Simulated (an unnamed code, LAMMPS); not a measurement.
# How settings change the result for liquid mixture of tetramethylsilane and dimethyl sulfoxide at 300 K (95 atoms), part 3 of 3

One fixed geometry of liquid mixture of tetramethylsilane and dimethyl sulfoxide at 300 K (95 atoms) is solved on a ladder of settings. A setting counts as converged where the r.m.s. difference of forces stays under 1 % of the r.m.s. force.

unnamed code; Kohn-Sham DFT, PBE+D3(BJ), PAW (set soft_2), plane waves.

The cell: 22 C, 5 Si, 66 H, 1 S and 1 O. The network of contacts between molecules at the start is that of the classical potential that made the cell. The density was typed from a rule of thumb and may lie off the real one at this temperature. Only the Γ point is sampled in the main run, in a cell whose shortest periodic width is 11 Å.

So far. Step 6 (K-mesh 2×2×2): Forces differ from the reference by 2.4 meV/Å r.m.s., 0.30 % of their size, well within a tolerance of 1 %; the energy by -0.28 meV/atom and the gap by -0.015 eV. It took 54 s and 9 cycles; the reference's time can't be set against it, since the two runs asked for unlike analyses. Step 7 (Functional r2SCAN+D3(BJ) (500 eV)): Forces differ from the reference by 126 meV/Å r.m.s., 16 % of their size; the pressure by -1.1 GPa and the gap by +0.64 eV.

## 9. The reference in detail (continued)

Electrostatic potential energy in the ac plane at fractional y = 0.372, with atoms of Si and H and C within 0.2 Å of it. With pseudopotentials it is smooth inside the atoms' cores, unlike the true potential.

Ten even steps from '0' (-42 eV) to '9' (4 eV), each cell a mean:
```
999999999999986468999999999999
999999999999971016999999999999
999999999999972024589999999999
999999999999998773389999999999
999999999999999999999999999999
999999955899999999999999999999
999999843899999999999999999999
999999988999999999999999999999
999999878899999999999999999999
999999987789997359999999999999
999999852137754269999999999999
999999720005621689999999999999
999999730005766799999999999999
999999874358987689999988789999
999999998889998899999852147999
999999999999999999999710005888
799999978999999999998720015412
599999988999999999987764367200
799999999999878999874588888623
999999999999726999985689999988
999999999999988999970389999999
999999999999999999986799999999
999999999999999999999999999999
999999999999999999999999999999
```
Columns run along a (10.8 Å; values clipped at the 3rd and 97th percentile), rows up along c (10.8 Å). Atoms in or near the plane, at fractional coordinates: Si at (0.30, 0.50), H at (0.26, 0.74), H at (0.52, 0.58), Si at (0.80, 0.33), C at (0.95, 0.27), H at (0.68, 0.13), C at (0.51, 0.92), H at (0.59, 0.86).

Mean Löwdin charges: C -0.78, H +0.20, O -0.78, S +1.23, Si +1.23 e (they miss 1.4 % of the electrons, so they add up to more than the cell's charge).

## 10. Local order

Bonds and neighbours are counted at the geometry of the runs.

Density 0.693 g/cm³, 13.10 Å³ an atom.

Pair distribution functions g(r), in bins of 0.2 Å:

| r (Å) | total | H-H | H-C | H-Si | H-O | H-S | C-C |
| --- | --- | --- | --- | --- | --- | --- | --- |
| 1.00 | 4.21 | 0.00 | 13.05 | 0.00 | 0.00 | 0.00 | 0.00 |
| 1.20 | 1.90 | 0.00 | 5.90 | 0.00 | 0.00 | 0.00 | 0.00 |
| 1.40 | 0.00 | 0.00 | 0.00 | 0.00 | 0.00 | 0.00 | 0.00 |
| 1.60 | 0.77 | 1.49 | 0.00 | 0.00 | 0.00 | 0.00 | 0.00 |
| 1.80 | 2.40 | 3.47 | 0.00 | 0.00 | 0.00 | 0.00 | 0.00 |
| 2.00 | 0.11 | 0.22 | 0.00 | 0.00 | 0.00 | 0.00 | 0.00 |
| 2.20 | 0.30 | 0.52 | 0.00 | 0.00 | 0.00 | 2.90 | 0.00 |
| 2.40 | 1.18 | 0.59 | 0.00 | 10.71 | 1.23 | 5.26 | 0.00 |
| 2.60 | 0.95 | 1.01 | 0.25 | 4.14 | 2.10 | 1.13 | 0.29 |
| 2.80 | 0.75 | 0.95 | 0.60 | 0.00 | 0.94 | 0.00 | 1.52 |
| 3.00 | 1.37 | 0.93 | 2.00 | 0.00 | 0.88 | 0.00 | 4.96 |
| 3.20 | 1.25 | 1.00 | 2.19 | 0.15 | 0.70 | 0.74 | 0.42 |
| 3.40 | 1.19 | 1.13 | 1.73 | 0.26 | 1.28 | 1.30 | 0.17 |
| 3.60 | 1.07 | 1.19 | 1.14 | 0.69 | 0.58 | 0.57 | 1.24 |
| 3.80 | 1.09 | 1.09 | 1.35 | 0.62 | 2.05 | 0.52 | 0.85 |
| 4.00 | 1.35 | 1.45 | 1.50 | 0.65 | 0.00 | 0.95 | 1.68 |
| 4.20 | 1.09 | 1.29 | 0.81 | 1.44 | 0.85 | 0.88 | 1.05 |
| 4.40 | 1.03 | 1.21 | 0.72 | 1.01 | 1.19 | 1.13 | 0.95 |
| 4.60 | 0.93 | 0.99 | 0.79 | 1.56 | 0.72 | 0.36 | 0.67 |
| 4.80 | 0.92 | 0.91 | 1.04 | 0.78 | 0.34 | 1.61 | 0.45 |
| 5.00 | 0.88 | 0.82 | 0.86 | 0.96 | 0.89 | 0.61 | 0.67 |
| 5.20 | 0.79 | 0.71 | 0.79 | 0.89 | 0.83 | 1.11 | 0.91 |

Bonds by pair of elements; cutoffs follow the first minimum of g(r), held within bounds set by covalent radii, and pairs that aren't listed don't count as bonded:

| pair A-B | cutoff (Å) | bonds | mean length (Å) | spread (Å) | shortest (Å) | B about A | A about B |
| --- | --- | --- | --- | --- | --- | --- | --- |
| H-C | 1.34 | 66 | 1.09 | 0.028 | 1.03 | 1 | 3 |
| C-Si | 2.27 | 20 | 1.83 | 0.041 | 1.76 | 0.909 | 4 |
| C-S | 2.17 | 2 | 1.79 | 0.01 | 1.78 | 0.091 | 2 |
| O-S | 1.93 | 1 | 1.50 | 0 | 1.50 | 1 | 1 |

How many atoms have how many bonded neighbours:

| element | mean | 1 | 3 | 4 |
| --- | --- | --- | --- | --- |
| C | 4 | 0 | 0 | 22 |
| H | 1 | 66 | 0 | 0 |
| O | 1 | 1 | 0 | 0 |
| S | 3 | 0 | 1 | 0 |
| Si | 4 | 0 | 0 | 5 |

Counting bonds as in the table, all C atoms have 4, all H atoms have 1, all O atoms have 1 and all S atoms have 3 bonded neighbours.

Local excerpt of 15 atoms (numbers count through the whole input) about C18, which bears the longest force; x, y, z are measured from there.

| atom | x | y | z | distance (Å) | bonds | Löwdin charge (e) | Fx | Fy | Fz (eV/Å) |
| --- | --- | --- | --- | --- | --- | --- | --- | --- | --- |
| C18 | 0.00 | 0.00 | 0.00 | 0.00 | 4 | -0.78 | -2.35 | 0.22 | -2.10 |
| H25 | 0.18 | -1.09 | -0.02 | 1.11 | 1 | 0.19 | -0.31 | 0.41 | -0.19 |
| H24 | -1.08 | 0.22 | 0.23 | 1.12 | 1 | 0.18 | 0.59 | -0.51 | 0.09 |
| H23 | 0.06 | 0.43 | -1.05 | 1.14 | 1 | 0.19 | 0.20 | -0.65 | 0.75 |
| Si19 | 1.16 | 0.82 | 1.11 | 1.80 | 4 | 1.27 | -0.05 | 0.80 | -0.40 |
| C20 | 2.07 | -0.58 | 1.68 | 2.73 | 4 | -0.82 | 2.65 | -0.68 | 0.86 |
| H27 | 1.39 | -1.21 | 2.19 | 2.87 | 1 | 0.20 | -0.91 | -0.88 | 0.93 |
| C22 | 2.23 | 1.94 | 0.17 | 2.96 | 4 | -0.80 | -0.06 | 2.58 | -0.13 |
| H26 | 2.53 | -1.22 | 0.95 | 2.96 | 1 | 0.20 | 0.05 | -0.49 | -1.21 |
| H34 | 2.45 | 1.57 | -0.79 | 3.02 | 1 | 0.21 | 0.67 | -1.03 | -1.23 |
| C21 | 0.40 | 1.60 | 2.56 | 3.04 | 4 | -0.80 | 1.43 | 0.71 | 1.17 |
| H95 | -2.27 | 1.89 | -0.95 | 3.10 | 1 | 0.20 | -1.52 | 0.23 | 0.67 |
| H49 | -1.22 | -2.68 | 1.08 | 3.14 | 1 | 0.18 | 0.27 | -0.32 | 0.97 |
| H76 | 1.49 | -2.61 | -0.93 | 3.15 | 1 | 0.19 | 0.50 | 1.12 | 0.96 |
| H29 | -0.43 | 2.19 | 2.29 | 3.19 | 1 | 0.21 | -1.54 | 0.81 | -0.27 |

The column of bonds counts only the pairs H-C within 1.34 Å, C-Si within 2.27 Å, C-S within 2.17 Å, O-S within 1.93 Å; other neighbours, such as metal atoms beside each other in a compound, aren't counted, and periodic images can show an atom twice.

## 11. Outcome

```yaml
free_energy_per_atom: -118.2711 eV/atom
pressure: 3.402 GPa
r_m_s_force_component: 0.81 eV/Å
spacing_of_highest_filled_and_lowest_empty_level: 4.127 eV
wall_time_of_the_5_dft_runs: 3.2 min
```

In words: Tightening the reference moves its forces by 0.67 % with a cutoff of 600 eV and 0.30 % with the k-mesh 2×2×2, within the tolerance. Among the changes of functional, dispersion, potentials or spin set against this reference, functional r2SCAN+D3(BJ) (500 eV) moves the forces most, by 126 meV/Å r.m.s. (16 %).

Between filled and empty levels lie 4.13 eV (at Γ alone); a semilocal functional tends to put such gaps too low. In a disordered cell it changes from sample to sample and from frame to frame. Counting bonds as in the table, all C atoms have 4, all H atoms have 1, all O atoms have 1 and all S atoms have 3 bonded neighbours.

Caveats: The force components of 0.81 eV/Å r.m.s. come partly from thermal motion and partly from the difference between the classical potential and DFT, above all in bond lengths inside molecules. The pressure of 3.4 GPa is that of one thermal frame, in which the classical model's bond lengths enter as well as the volume, without the kinetic term and with the strain of bonds inside molecules.

Measured cost of this study's runs, whether or not they are used above (Si5H66C22SO, 95 atoms), on shared hosts:

| program | run | level | k-mesh | cutoff | hardware | wall time |
| --- | --- | --- | --- | --- | --- | --- |
| unnamed code | SCF and DOS | PBE+D3(BJ) | 1×1×1 | 420 eV | 4 threads of Arm Neoverse V2 | 7.5 s |
| unnamed code | SCF and DOS | r2SCAN+rVV10 | 1×1×1 | 500 eV | 4 threads of Arm Neoverse V2 | 91 s |
| unnamed code | SCF and DOS | PBE+D3(BJ) | 1×1×1 | 600 eV | 4 threads of Arm Neoverse V2 | 13 s |
| unnamed code | SCF and DOS | PBE+D3(BJ) | 2×2×2 | 420 eV | 4 threads of Arm Neoverse V2 | 54 s |
| unnamed code | SCF and DOS | r2SCAN+D3(BJ) | 1×1×1 | 500 eV | 4 threads of Arm Neoverse V2 | 26 s |

[Logs are printed without paths, hosts, clocks, repeated set-up lines and the standing remarks that a program may print on its own settings, such as how far it seeks lower states.]

[Hosts, paths, dates, database ids (printed as entryN), source tags and the programs' standing remarks are cut or masked in the printed files.]
